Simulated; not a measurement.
# 1T-SrBrI bilayer (like faces together) in a perpendicular field

What dipole does a perpendicular field induce in the 1T-SrBrI bilayer (like faces together), and does the gap follow? A positive field points along +c.

Main program and level: unnamed code; plane-wave DFT, PBE-D3(BJ), built-in PAW, in the first sound run; inputs show where later runs differ.

Report form: the programs' logs are mostly left out.

## Step 1: The starting structure

The cell holds 6 atoms: 2 I, 2 Sr and 2 Br. Its edges and angles: a = 4.390 Å, b = 4.390 Å, c = 52.581 Å, α = 90.0°, β = 90.0°, γ = 120.0°. Regions: layer 1: 1T-SrBrI, 3 atoms (1 I, 1 Sr and 1 Br); layer 2: 1T-SrBrI, 3 atoms (1 I, 1 Sr and 1 Br). Vacuum lies along c.

Coordinates:

```cif
data_structure
_symmetry_space_group_name_H-M 'P 1'
_symmetry_Int_Tables_number 1
_cell_length_a 4.3903
_cell_length_b 4.3903
_cell_length_c 52.5809
_cell_angle_alpha 90.000
_cell_angle_beta 90.000
_cell_angle_gamma 120.000
_cell_volume 877.71
loop_
_atom_site_label
_atom_site_type_symbol
_atom_site_fract_x
_atom_site_fract_y
_atom_site_fract_z
_atom_site_occupancy
I1 I 0.66667 0.33333 0.39748 1
Sr2 Sr 0.00000 0.00000 0.43655 1
Br3 Br 0.33333 0.66667 0.46957 1
I4 I 0.00000 0.00000 0.60252 1
Sr5 Sr 0.33333 0.66667 0.56345 1
Br6 Br 0.66667 0.33333 0.53043 1
```

## Step 2: Relaxation

The starting cell is a guess, so the in-plane lattice and the atoms are relaxed first, with the slab cut off from its images along the normal.

Contents of input.yaml:

```yaml
crystal:
  lattice:
    - [4.390315, 0.0, 0.0]
    - [-2.1951575, 3.8021243206, 0.0]
    - [0.0, 0.0, 52.5809414367]
  atoms:
    - { symbol: I, position: [0.6666666667, 0.3333333333, 0.3974824229] }
    - { symbol: Sr, position: [0.0, 0.0, 0.4365461684] }
    - { symbol: Br, position: [0.3333333333, 0.6666666667, 0.4695707236] }
    - { symbol: I, position: [0.0, 0.0, 0.6025175771] }
    - { symbol: Sr, position: [0.3333333333, 0.6666666667, 0.5634538316] }
    - { symbol: Br, position: [0.6666666667, 0.3333333333, 0.5304292764] }
  periodic: [true, true, false]
kpoints:
  mp_grid: { grid: [12, 12, 1] }
hamiltonian:
  xc: pbe
  dispersion: d3bj
scf:
  occupations: { method: fermi_dirac, width: 0.05 }
  convergence: { dr2_threshold: 1.0e-09 }
relax:
  f_tol: 0.004
  max_steps: 90
  cell: {}
output:
  write_potential: true
  write_density: true
  volumetric_format: npy
```

Launch:

```bash
dft run input.yaml --threads 4 --pin off --max-ram 12288MiB --backend cpu --events-out ev --progress --plain --runs-dir out
```

Elapsed: 2.4 min, on 4 threads of Intel Xeon Platinum 8488C (Sapphire Rapids), shared host; peak memory 1.7 GiB; 9.5 min of CPU time.

Relaxation path:

```tsv
step	energy less that of the first step (eV)	largest force component (eV/Å)	volume (Å³)
1	0.0000	0.2845	877.71
2	-0.1197	0.0949	915.46
3	-0.1678	0.0746	942.10
4	-0.1929	0.0082	974.16
5	-0.1946	0.0046	986.74
6	-0.1946	0.0039	987.77
7*	-0.1960	0.0041	987.77
8	-0.1960	0.0012	987.77
9*	-0.1960	0.0012	987.77
```

Relaxation steps marked * repeat the geometry before them on a plane-wave basis chosen anew for their cell, so energy and pressure can jump there.

Forces are held to the 6 operations that the run works with; a distortion that breaks them can't arise in this run.

```tsv
cell as run	before	after	change
a (Å)	4.390	4.657	+6.1 %
b (Å)	4.390	4.657	+6.1 %
```

The atoms that moved most (Å, along periodic axes as changes of fractional coordinates times the final cell, across vacuum about the mean position):

```tsv
atom	dx	dy	dz	length
I4	0.000	0.000	-0.628	0.628
I1	0.000	0.000	0.626	0.626
Sr5	0.000	0.000	-0.444	0.444
Sr2	0.000	0.000	0.442	0.442
Br3	0.000	0.000	0.184	0.184
Br6	0.000	0.000	-0.180	0.180
```

Final coordinates:

```cif
data_structure
_symmetry_space_group_name_H-M 'P 1'
_symmetry_Int_Tables_number 1
_cell_length_a 4.6575
_cell_length_b 4.6575
_cell_length_c 52.5809
_cell_angle_alpha 90.000
_cell_angle_beta 90.000
_cell_angle_gamma 120.000
_cell_volume 987.77
loop_
_atom_site_label
_atom_site_type_symbol
_atom_site_fract_x
_atom_site_fract_y
_atom_site_fract_z
_atom_site_occupancy
I1 I 0.66667 0.33333 0.40939 1
Sr2 Sr 0.00000 0.00000 0.44495 1
Br3 Br 0.33333 0.66667 0.47307 1
I4 I 0.00000 0.00000 0.59057 1
Sr5 Sr 0.33333 0.66667 0.55502 1
Br6 Br 0.66667 0.33333 0.52700 1
```

Numbers from this step:

| Property | Result |
| --- | --- |
| gap on the k-mesh | 4.251 eV |

The lattice constant a goes from 4.390 to 4.657 Å.

## Step 3: Single point, field 0, start network

A sawtooth potential applies the field, turning back in the middle of the vacuum. With the dipole correction the typed value is the field outside the slab. The induced dipole is small, so the SCF threshold is tight.

The cell differs from the one that the last finished run ended in (c 52.581 → 27.527 Å).

Contents of input.yaml:

```yaml
crystal:
  lattice:
    - [4.6574601914, 0.0, 0.0]
    - [-2.3287300957, 4.0334788428, 0.0]
    - [0.0, 0.0, 27.5265180664]
  atoms:
    - { symbol: I, position: [0.6666666667, 0.3333333333, 0.3269574444] }
    - { symbol: Sr, position: [0.0, 0.0, 0.3948710114] }
    - { symbol: Br, position: [0.3333333333, 0.6666666667, 0.448589273] }
    - { symbol: I, position: [0.0, 0.0, 0.6730425556] }
    - { symbol: Sr, position: [0.3333333333, 0.6666666667, 0.6051254702] }
    - { symbol: Br, position: [0.6666666667, 0.3333333333, 0.5516129035] }
kpoints:
  mp_grid: { grid: [12, 12, 1] }
  band_path:
    path: [[0, 0, 0], [0.5, 0, 0], [0.33333333, 0.33333333, 0], [0, 0, 0]]
    npoints: 16
hamiltonian:
  xc: pbe
  dispersion: d3bj
scf:
  occupations: { method: fermi_dirac, width: 0.05 }
  convergence: { dr2_threshold: 1.0e-10 }
efield:
  axis: 3
  dipole_correction: true
  ramp_position: 0.97
  ramp_width: 0.06
  amplitude: 0
output:
  dos: { projected: true, e_range: [-6, 5] }
  bader: true
  write_potential: true
  write_density: true
  volumetric_format: npy
  elf: true
```

The job ended after 27 s (4 threads; peak memory 1.3 GiB; 1.8 min of CPU time).

This step gave:

| Quantity | Value |
| --- | --- |
| dipole along the normal | -0.01637 e·Å |
| gap along the path | 4.251 eV |
| smallest direct gap along the path | 4.266 eV |
| step between the vacuum levels | 0.1577 eV |
| ionisation energy, upper face | 7.019 eV |
| electron affinity, upper face | 2.769 eV |
| ionisation energy, lower face | 6.862 eV |
| gap, the smaller of path and mesh | 4.251 eV |

Running mean over a fixed 2.7 Å (it still follows the layers) of the planar mean; the ramp of the sawtooth is left out. The electron's electrostatic potential energy less the Fermi level by z:

```tsv
z (Å)	electron's electrostatic potential energy less the Fermi level (eV)
3.5	4.73
4.0	4.73
4.5	4.73
5.0	4.73
5.5	4.72
6.0	4.69
6.5	4.54
7.0	3.97
7.5	3.01
8.0	1.97
8.5	0.730
9.0	-0.609
9.5	-2.82
10.0	-4.58
10.5	-5.33
11.0	-6.13
11.5	-6.56
12.0	-5.26
12.5	-2.63
13.0	-0.911
13.5	-0.128
14.0	-0.0890
14.5	-0.788
15.0	-2.41
15.5	-5.02
16.0	-6.42
16.5	-6.04
17.0	-5.23
17.5	-4.49
18.0	-2.79
18.5	-0.536
19.0	0.825
19.5	2.06
20.0	3.12
20.5	4.09
21.0	4.69
21.5	4.84
22.0	4.88
22.5	4.88
23.0	4.89
23.5	4.89
24.0	4.89
```

The density of states has structure finer than the step of the table below, so its rows give means over 0.2 eV, whole bins alone (the curve runs from -6 to 3.04 eV). Peaks (eV: height): -4.29: 29.1, -3.74: 23.2, -3.46: 44.9, -3.11: 20.4, -2.97: 20.6, -2.72: 22.5, -2.55: 28.1.

The density of states by energy, zero at the Fermi level of the run, which the smearing sets inside the gap; means over each step:

```tsv
energy (eV)	density of states (states/eV a cell)
-4.8	0
-4.6	0.953
-4.4	11.1
-4.2	7.88
-4.0	6.83
-3.8	12.5
-3.6	10.6
-3.4	10.6
-3.2	4.18
-3.0	9.90
-2.8	10.7
-2.6	19.4
-2.4	12.0
-2.2	2.82
-2.0	0
-1.8	0
-1.6	0
-1.4	0
-1.2	0
-1.0	0
-0.8	0
-0.6	0
-0.4	0
-0.2	0
0.0	0
0.2	0
0.4	0
0.6	0
0.8	0
1.0	0
1.2	0
1.4	0
1.6	0
1.8	0
2.0	0
2.2	1.82
2.4	3.08
2.6	6.40
2.8	5.87
```

Projected DOS per atom over height of the atomic layer and energy from the Fermi level. Layers: I Sr Br Br Sr I from below.

Values in states/eV, 22 rows by 6 columns, each cell a mean:
```
0.1 0.2 0.0 0.0 0.2 0.1
0.1 0.2 0.0 0.0 0.2 0.0
0.0 0.0 0.0 0.0 0.0 0.0
0.0 0.0 0.0 0.0 0.0 0.0
0.0 0.0 0.0 0.0 0.0 0.0
0.0 0.0 0.0 0.0 0.0 0.0
0.0 0.0 0.0 0.0 0.0 0.0
0.0 0.0 0.0 0.0 0.0 0.0
0.0 0.0 0.0 0.0 0.0 0.0
0.0 0.0 0.0 0.0 0.0 0.0
0.0 0.0 0.0 0.0 0.0 0.0
0.0 0.0 0.0 0.0 0.0 0.0
0.1 0.0 0.0 0.1 0.0 1.0
5.6 0.1 0.8 1.0 0.1 7.3
5.2 0.1 1.1 1.2 0.1 3.4
1.3 0.1 1.8 2.9 0.1 0.8
0.9 0.2 4.3 4.6 0.2 0.9
0.4 0.3 4.1 3.1 0.3 0.2
0.2 0.2 1.8 1.1 0.1 0.1
0.0 0.0 0.0 0.0 0.0 0.0
0.0 0.0 0.0 0.0 0.0 0.0
0.0 0.0 0.0 0.0 0.0 0.0
```
Columns: height of the atomic layer (Å) from 9 to 18.5 (not evenly spaced); rows upwards: energy from the Fermi level (eV) from -5.96 to 3.04.

The electronic bands at the labelled points (eV, zero at the Fermi level of the run, which the smearing sets inside the gap):

```tsv
point	band 31	band 32	band 33	band 34	band 35	band 36	band 37	band 38
Γ	-2.29	-2.29	-2.13	-2.13	2.13	2.79	3.04	3.04
halfway	-2.55	-2.48	-2.39	-2.32	2.45	2.67	3.20	3.50
M	-2.71	-2.63	-2.56	-2.47	2.12	2.44	3.81	3.91
halfway	-2.85	-2.71	-2.68	-2.55	2.52	2.83	3.65	3.73
K	-2.92	-2.82	-2.76	-2.61	3.23	3.25	3.37	3.45
halfway	-2.59	-2.57	-2.43	-2.41	2.74	2.91	3.07	3.28
Γ	-2.29	-2.29	-2.13	-2.13	2.13	2.79	3.04	3.04
```

ELF in the ca plane at fractional y = 0.000, with atoms of Sr and I within 0.2 Å of it. It is the smooth field of the valence electrons, not physical close to the nuclei.

Values, 7 rows by 16 columns, each cell a mean:
```
0.00 0.00 0.00 0.00 0.02 0.04 0.56 0.67 0.42 0.01 0.00 0.02 0.04 0.57 0.51 0.49
0.00 0.00 0.00 0.03 0.23 0.38 0.20 0.44 0.15 0.15 0.03 0.23 0.09 0.27 0.72 0.73
0.00 0.00 0.01 0.15 0.56 0.73 0.41 0.08 0.51 0.41 0.10 0.59 0.21 0.05 0.32 0.42
0.00 0.00 0.01 0.20 0.64 0.76 0.54 0.14 0.65 0.48 0.13 0.68 0.24 0.05 0.05 0.07
0.00 0.00 0.01 0.11 0.49 0.68 0.31 0.07 0.38 0.35 0.08 0.51 0.18 0.07 0.50 0.60
0.00 0.00 0.00 0.02 0.13 0.23 0.29 0.66 0.19 0.08 0.02 0.13 0.06 0.39 0.69 0.68
0.00 0.00 0.00 0.00 0.01 0.02 0.62 0.50 0.49 0.01 0.00 0.01 0.05 0.60 0.45 0.45
```
Columns run along c (16.0 Å, from fractional 0.13 to 0.71 of the cell), rows up along a (4.7 Å). Atoms in or near the plane, at fractional coordinates: Sr at (0.39, 0.00), I at (0.67, 0.00).

Valence density in the ca plane at fractional y = 0.000, with atoms of Sr and I within 0.2 Å of it. It is the smooth field of the valence electrons, not physical close to the nuclei.

Ten steps, logarithmic in the rise over the least value, from '0' (0.0 e/Å³) to '9' (2.5 e/Å³), each cell a mean:
```
00000000000000000001136999984200000000011346
00000000000000000011124799863110000001111245
00000000000000000122223456542211001111111234
00000000000000001233333333333322111223322223
00000000000000001234443222233432112334433322
00000000000000001344543322234443222344443322
00000000000000001344443322234433212344443322
00000000000000001234443222233332112233332222
00000000000000001123333344332221111122222234
00000000000000000112224678753211000111111235
00000000000000000001125899974100000000011346
00000000000000000000136999985200000000011356
```
Columns run along c (16.0 Å, from fractional 0.07 to 0.65 of the cell), rows up along a (4.7 Å). Atoms in or near the plane, at fractional coordinates: Sr at (0.39, 0.00).

Electrostatic potential energy in the ca plane at fractional y = 0.000, with atoms of Sr and I within 0.2 Å of it. With pseudopotentials it is smooth inside the atoms' cores, unlike the true potential.

Ten even steps from '0' (-28 eV) to '9' (5 eV), each cell a mean:
```
99999999999999999999874000016889999999999985
99999999999999999999986300047899999999999987
99999999999999999999987655578899999999998888
99999999999999999999998887888999999999888888
99999999999999999998889988899999999998887788
99999999999999999998889999999999999988887778
99999999999999999998889999999999999998887778
99999999999999999999888888888999999999888888
99999999999999999999988776788999999999988888
99999999999999999999987522367899999999999988
99999999999999999999875100026889999999999986
99999999999999999999874000015789999999999985
```
Columns run along c (16.0 Å, from fractional 0.07 to 0.65 of the cell; values clipped at the 3rd and 97th percentile), rows up along a (4.7 Å). Atoms in or near the plane, at fractional coordinates: Sr at (0.39, 0.00).

The gap is 4.25 eV, with the valence edge 7.02 eV and the conduction edge 2.77 eV under the upper vacuum level. Spin-orbit coupling, left out in this run, matters for the bands of elements this heavy.

## Step 4: Atoms held, field 0.03 V/Å

Edit input.yaml of step 3 so:

```diff
@@ -28,6 +28,4 @@
   ramp_width: 0.06
-  amplitude: 0
+  amplitude: 0.03
 output:
-  dos: { projected: true, e_range: [-6, 5] }
-  bader: true
   write_potential: true
@@ -35,2 +33 @@
   volumetric_format: npy
-  elf: true
```

Run time: 21 s. Hardware: 4 threads; peak memory 1.1 GiB.

The dipole is 0.0115 e·Å, 0.0279 e·Å from its value without field, and the gap 4.193 eV.

## Step 5: Single point, field -0.03 V/Å

Edit input.yaml of step 4 so:

```diff
@@ -28,3 +28,3 @@
   ramp_width: 0.06
-  amplitude: 0.03
+  amplitude: -0.03
 output:
```

Elapsed: 20 s, on 4 threads; peak memory 1.1 GiB; 79 s of CPU time.

The dipole is -0.0442 e·Å, -0.0279 e·Å from its value without field, and the gap 4.305 eV.

## Step 6: Single point, field 0.15 V/Å

Edit input.yaml of step 5 so:

```diff
@@ -26,5 +26,5 @@
   dipole_correction: true
-  ramp_position: 0.97
-  ramp_width: 0.06
-  amplitude: -0.03
+  ramp_position: 0.9669
+  ramp_width: 0.0661
+  amplitude: 0.15
 output:
```

Wall time 21 s (4 threads); peak memory 1.1 GiB.

The dipole is 0.123 e·Å, 0.139 e·Å from its value without field, and the gap 3.940 eV.

## Step 7: Single point, field 0.25 V/Å

Edit input.yaml of step 6 so:

```diff
@@ -28,3 +28,3 @@
   ramp_width: 0.0661
-  amplitude: 0.15
+  amplitude: 0.25
 output:
```

It took 21 s on 4 threads; peak memory 1.1 GiB.

The dipole is 0.216 e·Å, 0.232 e·Å from its value without field, and the gap 3.717 eV.

## Step 8: Single point, field -0.25 V/Å

Edit input.yaml of step 7 so:

```diff
@@ -28,4 +28,6 @@
   ramp_width: 0.0661
-  amplitude: 0.25
+  amplitude: -0.25
 output:
+  dos: { projected: true, e_range: [-6, 5] }
+  bader: true
   write_potential: true
@@ -33 +35,2 @@
   volumetric_format: npy
+  elf: true
```

Elapsed: 28 s, on 4 threads; peak memory 1.2 GiB; 1.8 min of CPU time.

The dipole is -0.249 e·Å, -0.232 e·Å from its value without field, and the gap 4.035 eV.

## Step 9: Response, atoms held

This step: plane-wave DFT, PBE-D3(BJ), built-in PAW; response to a field along the normal, atoms held.

The dipoles give the slope, and the difference of two potentials shows where the field is screened.

Numbers from this step:

* equivalent conductor thickness p/(ε₀AE): 8.946 Å
* distance between the outer atoms: 9.527 Å

The dipole of the cell by applied field:

```tsv
applied field (V/Å)	dipole of the cell (e·Å)
-0.250	-0.249
-0.030	-0.0442
0.000	-0.0164
0.030	0.0115
0.150	0.123
0.250	0.216
```

Local field over the applied field, running mean. From the potentials at -0.03 and 0.03 V/Å; running mean over 2.5 Å. Table of local field over applied field by z:

z (Å), local field over applied field and a bar from the least value:
```
      4.5      0.999 ##############################
      5.0      0.996 ##############################
      5.5      0.988 ##############################
      6.0      0.965 #############################
      6.5      0.909 ###########################
      7.0      0.800 ######################
      7.5      0.650 #################
      8.0      0.485 ###########
      8.5      0.336 #####
      9.0      0.235 #
      9.5      0.206 
     10.0      0.223 #
     10.5      0.249 ##
     11.0      0.269 ##
     11.5      0.283 ###
     12.0      0.299 ####
     12.5      0.343 #####
     13.0      0.400 #######
     13.5      0.433 #########
     14.0      0.434 #########
     14.5      0.405 ########
     15.0      0.349 #####
     15.5      0.302 ####
     16.0      0.283 ###
     16.5      0.270 ##
     17.0      0.249 ##
     17.5      0.223 #
     18.0      0.206 
     18.5      0.231 #
     19.0      0.329 #####
     19.5      0.476 ##########
     20.0      0.641 ################
     20.5      0.793 ######################
     21.0      0.904 ##########################
     21.5      0.963 #############################
     22.0      0.987 ##############################
     22.5      0.996 ##############################
     23.0      0.999 ##############################
```

The induced electron density oscillates, so the rows of the table below give means over windows of 3.15 Å about each position, cut where the curve ends. Its maxima inside the range that stand out by 2 % of the span (Å: e/Å³ per V/Å): 7.9: 0.00329, 11.3: 8.0e-4, 14.3: 0.00204, 17.5: 0.00132. Its minima: 10.0: -0.00134, 13.2: -0.00203, 16.2: -7.7e-4, 19.6: -0.00329.

Electrons, planar mean, per unit field. Table of induced electron density by z; means over each step:

```tsv
z (Å)	induced electron density (e/Å³ per V/Å)
5.59	2.7e-4
8.74	1.0e-3
11.89	-4.6e-4
15.04	3.8e-4
18.19	-4.5e-4
21.34	-7.2e-4
```

The smaller of the gaps on the path and on the k-mesh, counted as 0 under 0.03 eV; in a wide-gap layer a fall can come from a state in the tilted vacuum. Gap against applied field:

```tsv
applied field (V/Å)	gap (eV)
-0.250	4.04
-0.030	4.30
0.000	4.25
0.030	4.19
0.150	3.94
0.250	3.72
```

By hand: between -0.03 and 0.03 V/Å the dipole changes by 0.05572 e·Å, a slope of 0.9287 e·Å²/V. A perfect conductor of thickness t has p = ε₀AEt, so t = 180.95 × 0.9287 / 18.786 = 8.95 Å (e/ε₀ = 180.95 V·Å, A in Å²).

The induced dipole is that of a conductor 8.95 Å thick.

## Step 10: Field on, atoms free, field 0.1 V/Å

This step: plane-wave DFT, PBE-D3(BJ), built-in PAW.

Now the atoms may follow the field. A weak field makes forces of meV/Å to tens of meV/Å, so the force tolerance is set well below the usual one.

Edit input.yaml of step 8 so:

```diff
@@ -14,5 +14,2 @@
   mp_grid: { grid: [12, 12, 1] }
-  band_path:
-    path: [[0, 0, 0], [0.5, 0, 0], [0.33333333, 0.33333333, 0], [0, 0, 0]]
-    npoints: 16
 hamiltonian:
@@ -28,6 +25,7 @@
   ramp_width: 0.0661
-  amplitude: -0.25
+  amplitude: 0.1
+relax:
+  f_tol: 0.001
+  max_steps: 60
 output:
-  dos: { projected: true, e_range: [-6, 5] }
-  bader: true
   write_potential: true
@@ -35,2 +33 @@
   volumetric_format: npy
-  elf: true
```

The job ended after 23 s (4 threads; peak memory 1 GiB; 87 s of CPU time).

Step by step:

```tsv
step	energy less that of the first step (eV)	largest force component (eV/Å)
1	0.0000	0.0585
2	-0.0006	0.0086
3	-0.0006	0.0005
```

Forces are held to the 6 operations that the run works with; a distortion that breaks them can't arise in this run.

The atoms that moved most (Å):

```tsv
atom	dx	dy	dz	length
Sr5	0.000	0.000	0.011	0.011
Br3	0.000	0.000	-0.009	0.009
I1	0.000	0.000	-0.006	0.006
```

The relaxed structure:

```xyz
6
Lattice="4.6575 0.0000 0.0000 -2.3287 4.0335 0.0000 0.0000 0.0000 27.5265" Properties=species:S:1:pos:R:3
I     2.3287    1.3445    8.9944
Sr    0.0000    0.0000   10.8720
Br    0.0000    2.6890   12.3393
I     0.0000    0.0000   18.5289
Sr    0.0000    2.6890   16.6681
Br    2.3287    1.3445   15.1824
```

Numbers from this step:

```yaml
gap_on_the_k_mesh: 4.141 eV
dipole_along_the_normal: 0.08848 e·Å
```

The relaxation took 3 steps and lowered the energy by 6.0e-4 eV; the largest force on the free atoms ends at 4.8e-4 eV/Å.

The dipole is 0.0885 e·Å, 0.105 e·Å from its value without field, and the gap on the mesh 4.141 eV.

(Continued in part 2 of 2.)

[Logs are printed without paths, hosts, clocks, repeated set-up lines and the standing remarks that a program may print on its own settings, such as how far it seeks lower states.]

[Hosts, paths, dates, database ids (printed as entryN), source tags and the programs' standing remarks are cut or masked in the printed files.]

[Maps of the electrostatic potential energy from the program leave out the sawtooth potential of an applied field or a dipole correction, so their vacuum need not be flat; planar profiles and work functions include it.]

[The density of states shown here was stored with 400 of the rows of the run's finer table, so its peaks can read low, often by over a quarter, or be missed, and its means over a window can be off by a tenth or more.]
